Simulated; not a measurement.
# The silicene bilayer (AB) under a gate, part 2 of 5

How does the silicene bilayer (AB) take up charge from its gate?

Plane-wave DFT, r2SCAN-D4, built-in PAW.

So far. Step 2 (Relaxation): The lattice constant a goes from 3.870 to 3.844 Å.

## Step 3: Gated layer, added electrons 0

The slab is cut off from its images along the normal. A charged sheet stands for each gate, the layer takes the opposite charge, and a barrier ahead of the sheet keeps electrons from leaking to it. The uncharged case sets the zero; a dense mesh is needed because few carriers fill a small part of the zone.

The cell differs from the one that the last finished run ended in (c 38.800 → 38.136 Å).

Contents of input.yaml:

```yaml
crystal:
  lattice:
    - [3.8440459785, 0.0, 0.0]
    - [-1.9220229892, 3.3290414707, 0.0]
    - [0.0, 0.0, 38.1364779756]
  atoms:
    - { symbol: Si, position: [0.6666666667, 0.3333333333, 0.4444563552] }
    - { symbol: Si, position: [0.3333333333, 0.6666666667, 0.4554933028] }
    - { symbol: Si, position: [0.0, 0.0, 0.5445066972] }
    - { symbol: Si, position: [0.6666666667, 0.3333333333, 0.5555436448] }
  periodic: [true, true, false]
  symmetry: { detect: true }
kpoints:
  mp_grid: { grid: [72, 72, 1] }
  band_path:
    path: [[0, 0, 0], [0.5, 0, 0], [0.33333333, 0.33333333, 0], [0, 0, 0]]
    npoints: 16
hamiltonian:
  xc: r2scan
  dispersion: d4
scf:
  occupations: { method: fermi_dirac, width: 0.02585 }
  convergence: { dr2_threshold: 1.0e-10 }
output:
  forces: true
  eigenvalues: true
  dos: { projected: true, e_range: [-3, 3], de: 0.01 }
  write_potential: true
  write_density: true
  volumetric_format: npy
  elf: true
external_charges:
  - { charge: 0, barrier: 10, axis: 3, height: 24.686, sigma: 0.25 }
```

On the command line:

```bash
dft run input.yaml --threads 4 --pin off --max-ram 12288MiB --backend cpu --events-out ev --progress --plain --runs-dir out
```

Numbers of over 12 decimals in the logs are rounded to 6 here.

The program printed:

```text
[...]
Crystal: 4 atoms, lattice volume = 488.032 Å³
Basis set: ecut = 500 eV, 12193 PW (Γ), exchange–correlation on 120×120×1152 points (64 copies of the dense FFT grid, shifted against one another)
Bands: 12, of which v1, the nominal top of the filled ones, is band 8 counted from 1 (7 counted from 0)
Symmetry: 6 space group operations
k-points: 469 of 5184 (time reversal used)
[...]
SCF iter   1: F=—  HF=-2553.880317 eV  |F-HF|=—  |Δ(HF+E_count)|=         —  Δρ=2.12e-3  dr2=4.48e-2  dr2_τ=2.19e-2  ethr=1.77e-3  ⟨swp⟩=15.0  Hψ=78115  notcnv=0
[...]
SCF iter  11: F=-2553.903603 eV  HF=-2553.903603 eV  |F-HF|=1.73e-11  |Δ(HF+E_count)|=  4.47e-10  Δρ=5.18e-8  dr2=4.68e-11  dr2_τ=1.83e-13  ethr=1.00e-12  ⟨swp⟩=13.9  Hψ=53736  notcnv=0
SCF 1 converged in 11 iterations: F = -2553.903603 eV  dr2 = 4.68e-11
[...]
NSCF: frozen V_eff on 49 k-points
[...]
SCF converged after 11 iterations
Free energy (F): -2553.903603 eV
[...]
Internal energy: -2553.903184 eV  (E = F + TS)
E sigma→0 (E₀):  -2553.903394 eV
Entropy (-TS):   -0.000419 eV (-0.105 meV/atom)
Fermi energy:    -4.765366 eV
[...]
--- Forces (eV/Å), atoms and charges each counted from 1 ---
  atom   1  Si    -0.00000000     0.00000000    -0.00283762
  atom   2  Si     0.00000000    -0.00000000    -0.00104707
  atom   3  Si    -0.00000000     0.00000000    -0.00285194
  atom   4  Si     0.00000000    -0.00000000    -0.00718553
  external charge   1     0.00000000     0.00000000     0.01392172
  max |Σ_I F_I| component, the external charges' with the atoms': 4.31e-7 eV/Å
--- Band table (eV; the first three rows and the last of 469) ---
  k-point 0: bands = [... 4 lower, -6.1377, -6.1377, -6.0837, -6.0837, -2.3733, -2.1659, -1.8776, -1.6736]
  k-point 1: bands = [... 4 lower, -6.1590, -6.1432, -6.1020, -6.0874, -2.3561, -2.1491, -1.8763, -1.6759]
  k-point 2: bands = [... 4 lower, -6.2213, -6.1596, -6.1561, -6.0986, -2.3074, -2.1018, -1.8723, -1.6808]
  k-point 468: bands = [... 4 lower, -9.5436, -9.5423, -5.2073, -4.8144, -4.8130, -4.2225, -0.2068, -0.2003]
```

The job ended after 4.5 min (4 threads of Arm Neoverse V1, shared host; peak memory 4.5 GiB).

This step gave:

```
energy at zero smearing                                                             : -2553.9034 eV
potential beyond the upper barrier and gate, less the barrier, from the Fermi level : 4.739 eV
```

Running mean over a fixed 2.5 Å (it still follows the layers) of the planar mean; beyond a gate it holds the 10 eV model barrier. Electron's electrostatic potential energy less the Fermi level against z:

| z (Å) | electron's electrostatic potential energy less the Fermi level (eV) |
| --- | --- |
| 4 | 4.79 |
| 6 | 4.79 |
| 8 | 4.79 |
| 10 | 4.79 |
| 12 | 4.79 |
| 14 | 4.73 |
| 16 | -2.07 |
| 18 | -4.43 |
| 20 | -3.58 |
| 22 | -3.12 |
| 24 | 6.93 |
| 26 | 14.4 |
| 28 | 14.7 |
| 30 | 14.7 |
| 32 | 14.7 |
| 34 | 14.7 |

The density of states has structure finer than the step of the table below, so its rows give means over 0.1 eV, whole bins alone (the curve runs from -3 to 1.65 eV). Peaks (eV: height): -2.74: 3.64, -2.49: 5.21, -2.17: 4.86, -2.02: 3.47, -0.83: 3.04, 0.56: 5.73, 1.53: 2.71.

The density of states by energy, zero at the Fermi level; means over each step:

energy (eV), density of states (states/eV a cell) and a bar:
```
     -2.9       2.84 ###########################
     -2.8       3.01 #############################
     -2.7       2.95 ############################
     -2.6       2.70 ##########################
     -2.5       3.14 ##############################
     -2.4       2.01 ###################
     -2.3       1.90 ##################
     -2.2       2.53 ########################
     -2.1       2.71 ##########################
     -2.0       2.55 ########################
     -1.9       2.47 #######################
     -1.8       2.36 ######################
     -1.7       2.32 ######################
     -1.6       2.32 ######################
     -1.5       2.40 #######################
     -1.4       2.34 ######################
     -1.3       1.53 ##############
     -1.2       1.30 ############
     -1.1       1.26 ###########
     -1.0       1.26 ###########
     -0.9       2.08 ###################
     -0.8       2.33 ######################
     -0.7       1.53 ##############
     -0.6       1.18 ##########
     -0.5       0.93 ########
     -0.4       0.69 ######
     -0.3       0.56 ####
     -0.2       0.46 ###
     -0.1       0.38 ##
      0.0       0.13 
      0.1       0.13 
      0.2       0.17 
      0.3       0.23 #
      0.4       0.37 ##
      0.5       2.27 #####################
      0.6       2.80 ###########################
      0.7       1.28 ###########
      0.8       1.12 ##########
      0.9       1.08 #########
      1.0       1.50 ##############
      1.1       1.72 ################
      1.2       2.01 ###################
      1.3       1.69 ################
      1.4       1.55 ##############
      1.5       1.78 ################
      1.6       2.12 ####################
```

Projected DOS per atom over height of the atomic layer and energy from the Fermi level. Layers: Si2 Si2 from below.

Ten even steps from '0' (0.034 states/eV) to '9' (0.719 states/eV), each cell a mean:
```
55
55
55
33
44
66
00
00
00
11
33
77
44
44
77
77
88
88
77
88
99
99
```
Columns: height of the atomic layer (Å) from 17.2 to 21.0; rows upwards: energy from the Fermi level (eV) from -2.98 to 1.62.

Electronic bands along the path, in eV, zero at the Fermi level:

| point | band 5 | band 6 | band 7 | band 8 | band 9 | band 10 | band 11 | band 12 |
| --- | --- | --- | --- | --- | --- | --- | --- | --- |
| Γ | -1.37 | -1.37 | -1.32 | -1.32 | 2.39 | 2.60 | 2.89 | 3.09 |
| halfway | -3.24 | -2.32 | -2.16 | -1.76 | 1.73 | 2.13 | 2.67 | 3.72 |
| M | -2.92 | -2.74 | -1.44 | -0.93 | 0.46 | 0.96 | 1.53 | 1.65 |
| halfway | -4.06 | -3.88 | -1.11 | -0.68 | 0.57 | 1.04 | 3.06 | 3.32 |
| K | -4.78 | -4.78 | -0.44 | -0.05 | -0.05 | 0.54 | 4.56 | 4.57 |
| halfway | -3.04 | -3.04 | -2.88 | -1.53 | 2.48 | 2.72 | 3.61 | 3.91 |
| Γ | -1.37 | -1.37 | -1.32 | -1.32 | 2.39 | 2.60 | 2.89 | 3.09 |

The electronic bands as a text plot (rows in eV, shown from -8.0 to 1.7 only):

```
    1.5 |           ***********                **
    1.1 |             ***************        ***
    0.6 |                **********************
    0.2 |                              ** ***
   -0.2 |                              ********
   -0.6 |                         **********   *
   -1.0 |               ********** ****     *   ***
   -1.4 |****        ***    *******          **    ***       ****
   -1.8 |  **********     **                   *      *** *****
   -2.2 |   *********   **                      *      ******
   -2.6 |******     ***********                  ***  ***   *****
   -3.0 |      *    **   ********                   **    **
   -3.4 |       ****            **               ***  ****
   -3.8 |    ****                 **            ***    ******
   -4.2 |****    **                **        ***       **    ****
   -4.6 |          *                 **********       *
   -5.0 |           *                               **
   -5.4 |           **                             *
   -5.8 |            ***                         ***
   -6.2 |             **                         **
   -6.6 |               **                      *
   -7.0 |                ***                   *
   -7.4 |                 ***********       ***
   -7.8 |                    ***********  ***
         Γ                   M           K                      Γ
```

ELF in the ca plane at fractional y = 0.333, with atoms of Si within 0.2 Å of it. It is the smooth field of the valence electrons, not physical close to the nuclei.

Values, 6 rows by 16 columns, each cell a mean:
```
0.00 0.00 0.00 0.01 0.13 0.58 0.76 0.74 0.28 0.28 0.74 0.76 0.59 0.13 0.00 0.00
0.00 0.00 0.00 0.01 0.25 0.73 0.52 0.40 0.24 0.24 0.41 0.52 0.73 0.24 0.01 0.00
0.00 0.00 0.00 0.01 0.22 0.71 0.57 0.51 0.25 0.25 0.50 0.56 0.71 0.22 0.01 0.00
0.00 0.00 0.00 0.00 0.09 0.49 0.77 0.77 0.29 0.29 0.77 0.77 0.49 0.09 0.00 0.00
0.00 0.00 0.00 0.00 0.02 0.20 0.49 0.59 0.29 0.29 0.59 0.49 0.20 0.02 0.00 0.00
0.00 0.00 0.00 0.00 0.03 0.26 0.59 0.65 0.29 0.30 0.66 0.59 0.26 0.03 0.00 0.00
```
Columns run along c (16.0 Å, from fractional 0.27 to 0.69 of the cell), rows up along a (3.8 Å). Atoms in or near the plane, at fractional coordinates: Si at (0.44, 0.67), Si at (0.56, 0.67).

Electrostatic potential energy in the ca plane at fractional y = 0.333, with atoms of Si within 0.2 Å of it. With pseudopotentials it is smooth inside the atoms' cores, unlike the true potential.

Ten even steps from '0' (-50 eV) to '9' (10 eV), each cell a mean:
```
88888888888888887666677888877666778888889999
88888888888888876411467888875312577888889999
88888888888888875000157888773000367888889999
88888888888888875000157888763000267888889999
88888888888888876311467888875201577888889999
88888888888888877655677888877656778888889999
88888888888888887777777888877777788888889999
88888888888888888777777888777677788888889999
88888888888888888777777888777677788888889999
88888888888888888777777888877777788888889999
```
Columns run along c (16.0 Å, from fractional 0.27 to 0.69 of the cell; values clipped at the 3rd and 97th percentile), rows up along a (3.8 Å). Atoms in or near the plane, at fractional coordinates: Si at (0.44, 0.67), Si at (0.56, 0.67).

Valence density in the ca plane at fractional y = 0.333, with atoms of Si within 0.2 Å of it. It is the smooth field of the valence electrons, not physical close to the nuclei.

Ten even steps from '0' (0.00 e/Å³) to '9' (0.44 e/Å³), each cell a mean:
```
00000000000000013689752100136997421000000000
00000000000000025788852100137988631000000000
00000000000000136633652100146424742000000000
00000000000000136522552100146424742000000000
00000000000000125778852100137877731000000000
00000000000000013699852100136998521000000000
00000000000000012467642100135775310000000000
00000000000000001345542101134553210000000000
00000000000000001245532101134553210000000000
00000000000000012467642101135665310000000000
```
Columns run along c (16.0 Å, from fractional 0.27 to 0.69 of the cell), rows up along a (3.8 Å). Atoms in or near the plane, at fractional coordinates: Si at (0.44, 0.67), Si at (0.56, 0.67).

There is no gap.

## Step 4: Gated layer, added electrons -1×10¹³ per cm²

input.yaml: that of step 3 with these lines changed.

```diff
@@ -12,2 +12,3 @@
   symmetry: { detect: true }
+total_charge: 0.012797
 kpoints:
@@ -26,3 +27,2 @@
   eigenvalues: true
-  dos: { projected: true, e_range: [-3, 3], de: 0.01 }
   write_potential: true
@@ -30,4 +30,4 @@
   volumetric_format: npy
-  elf: true
 external_charges:
   - { charge: 0, barrier: 10, axis: 3, height: 24.686, sigma: 0.25 }
+  - { charge: -0.012797, axis: 3, height: 26.186, sigma: 0.5 }
```

The program printed:

```text
[...]
Crystal: 4 atoms, lattice volume = 488.032 Å³
Basis set: ecut = 500 eV, 12193 PW (Γ), exchange–correlation on 120×120×1152 points (64 copies of the dense FFT grid, shifted against one another)
Bands: 12, of which v1, the nominal top of the filled ones, is band 8 counted from 1 (7 counted from 0)
Symmetry: 6 space group operations
k-points: 469 of 5184 (time reversal used)
[...]
SCF iter   1: F=—  HF=-2553.836161 eV  |F-HF|=—  |Δ(HF+E_count)|=         —  Δρ=2.54e-3  dr2=2.17e-1  dr2_τ=2.20e-2  ethr=1.77e-3  ⟨swp⟩=15.2  Hψ=79139  notcnv=0
[...]
SCF iter  11: F=-2553.838323 eV  HF=-2553.838323 eV  |F-HF|=5.46e-11  |Δ(HF+E_count)|=  6.59e-11  Δρ=3.13e-8  dr2=9.48e-12  dr2_τ=5.51e-14  ethr=1.00e-12  ⟨swp⟩=14.7  Hψ=56607  notcnv=0
SCF 1 converged in 11 iterations: F = -2553.838323 eV  dr2 = 9.48e-12
  Residual-converged pass: ⟨swp⟩=1.0  Hψ=7540  notcnv=0  max |occ|·‖R‖ = 7.1e-9 eV (tolerance 1.0e-8 eV)  dr2=9.48e-12  dr2_τ=5.51e-14  dr2_onsite=4.42e-14  max |Δocc| = 1.0e-11
[...]
SCF converged after 11 iterations
Free energy (F): -2553.838323 eV
[...]
Internal energy: -2553.837706 eV  (E = F + TS)
E sigma→0 (E₀):  -2553.838015 eV
Entropy (-TS):   -0.000617 eV (-0.154 meV/atom)
Fermi energy:    -5.145284 eV
[...]
--- Forces (eV/Å), atoms and charges each counted from 1 ---
  atom   1  Si    -0.00000000     0.00000000    -0.00320029
  atom   2  Si     0.00000000    -0.00000000    -0.00188710
  atom   3  Si     0.00000000     0.00000000    -0.00064128
  atom   4  Si     0.00000000    -0.00000000    -0.00566883
  external charge   1     0.00000000     0.00000000     0.01255663
  external charge   2     0.00000000     0.00000000    -0.00115834
  max |Σ_I F_I| component, the external charges' with the atoms': 7.83e-7 eV/Å
--- Band table (eV; the first three rows and the last of 469) ---
  k-point 0: bands = [... 4 lower, -6.4702, -6.4702, -6.4121, -6.4121, -2.7033, -2.4941, -2.1816, -2.0037]
  k-point 1: bands = [... 4 lower, -6.4915, -6.4757, -6.4305, -6.4159, -2.6860, -2.4774, -2.1803, -2.0060]
  k-point 2: bands = [... 4 lower, -6.5535, -6.4919, -6.4847, -6.4272, -2.6374, -2.4301, -2.1765, -2.0108]
  k-point 468: bands = [... 4 lower, -9.8834, -9.8613, -5.5299, -5.1523, -5.1280, -4.5410, -0.5406, -0.4979]
```

Wall time 4.7 min (4 threads); peak memory 4.8 GiB.

This step gave:

| Item | Value |
| --- | --- |
| energy at zero smearing | -2553.8380 eV |
| potential beyond the upper barrier and gate, less the barrier, from the Fermi level | 5.459 eV |

Electronic bands along the path, in eV, zero at the Fermi level:

| point | band 5 | band 6 | band 7 | band 8 | band 9 | band 10 | band 11 | band 12 |
| --- | --- | --- | --- | --- | --- | --- | --- | --- |
| Γ | -1.32 | -1.32 | -1.27 | -1.27 | 2.44 | 2.65 | 2.96 | 3.14 |
| halfway | -3.18 | -2.27 | -2.11 | -1.70 | 1.78 | 2.18 | 2.73 | 3.78 |
| M | -2.87 | -2.69 | -1.38 | -0.88 | 0.52 | 1.01 | 1.58 | 1.71 |
| halfway | -4.01 | -3.83 | -1.05 | -0.63 | 0.63 | 1.10 | 3.11 | 3.38 |
| K | -4.74 | -4.72 | -0.38 | -0.01 | 0.02 | 0.60 | 4.60 | 4.65 |
| halfway | -3.00 | -2.98 | -2.83 | -1.47 | 2.54 | 2.77 | 3.67 | 3.96 |
| Γ | -1.32 | -1.32 | -1.27 | -1.27 | 2.44 | 2.65 | 2.96 | 3.14 |

The electronic bands as a text plot (rows in eV, shown from -8.0 to 1.7 only):

```
    1.5 |           ***********                **
    1.1 |             ***************        ***
    0.7 |                **********************
    0.3 |                              ** ***
   -0.1 |                              ********
   -0.5 |                         **********   *
   -0.9 |               ********** ****     *   ***
   -1.3 |****        ***    *******          **    ***       ****
   -1.7 |  **********     **                   *      *** *****
   -2.1 |   *********   **                      *      ******
   -2.5 |******     ***********                  ***  ***   *****
   -2.9 |      *    **   ********                   **    **
   -3.3 |       ****            **               ***  ****
   -3.8 |   *****                 **            ***    ******
   -4.2 |***     **                ***       ***       **    ****
   -4.6 |          *                 **********       *
   -5.0 |           *                               **
   -5.4 |           **                             *
   -5.8 |            ***                         **
   -6.2 |             ***                       ***
   -6.6 |               **                     **
   -7.0 |                ***                 ***
   -7.4 |                 ***********       ***
   -7.8 |                    ************ ***
         Γ                   M           K                      Γ
```

Against the uncharged case this takes -0.72 V.

## Step 5: Gated layer, added electrons -2×10¹³ per cm²

input.yaml: that of step 4 with these lines changed.

```diff
@@ -12,3 +12,3 @@
   symmetry: { detect: true }
-total_charge: 0.012797
+total_charge: 0.025594
 kpoints:
@@ -32,2 +32,2 @@
   - { charge: 0, barrier: 10, axis: 3, height: 24.686, sigma: 0.25 }
-  - { charge: -0.012797, axis: 3, height: 26.186, sigma: 0.5 }
+  - { charge: -0.025594, axis: 3, height: 26.186, sigma: 0.5 }
```

The program printed:

```text
[...]
Crystal: 4 atoms, lattice volume = 488.032 Å³
Basis set: ecut = 500 eV, 12193 PW (Γ), exchange–correlation on 120×120×1152 points (64 copies of the dense FFT grid, shifted against one another)
Bands: 12, of which v1, the nominal top of the filled ones, is band 8 counted from 1 (7 counted from 0)
Symmetry: 6 space group operations
k-points: 469 of 5184 (time reversal used)
[...]
--- Band table (eV; the first three rows and the last of 469) ---
  k-point 0: bands = [... 4 lower, -6.8087, -6.8087, -6.7379, -6.7379, -3.0364, -2.8223, -2.4902, -2.3369]
  k-point 1: bands = [... 4 lower, -6.8297, -6.8140, -6.7565, -6.7418, -3.0192, -2.8056, -2.4889, -2.3391]
  k-point 2: bands = [... 4 lower, -6.8911, -6.8298, -6.8112, -6.7535, -2.9706, -2.7584, -2.4852, -2.3438]
  k-point 468: bands = [... 4 lower, -10.2270, -10.1797, -5.8549, -5.4939, -5.4423, -4.8603, -0.8770, -0.7975]
[key lines of the parts left out:]
SCF converged after 12 iterations
Free energy (F): -2553.764569 eV
Fermi energy:    -5.512643 eV
```

It took 4.9 min on 4 threads; peak memory 4.5 GiB.

Against the uncharged case this takes -1.43 V.

(Continued in part 3 of 5.)

[Logs are printed without paths, hosts, clocks, repeated set-up lines and the standing remarks that a program may print on its own settings, such as how far it seeks lower states.]

[Hosts, paths, dates, database ids (printed as entryN), source tags and the programs' standing remarks are cut or masked in the printed files.]

[Maps of the electrostatic potential energy from the program leave out the sawtooth potential of an applied field or a dipole correction, so their vacuum need not be flat; planar profiles and work functions include it.]

[The density of states shown here was stored with 400 of the rows of the run's finer table, so its peaks can read low, often by over a quarter, or be missed, and its means over a window can be off by a tenth or more.]
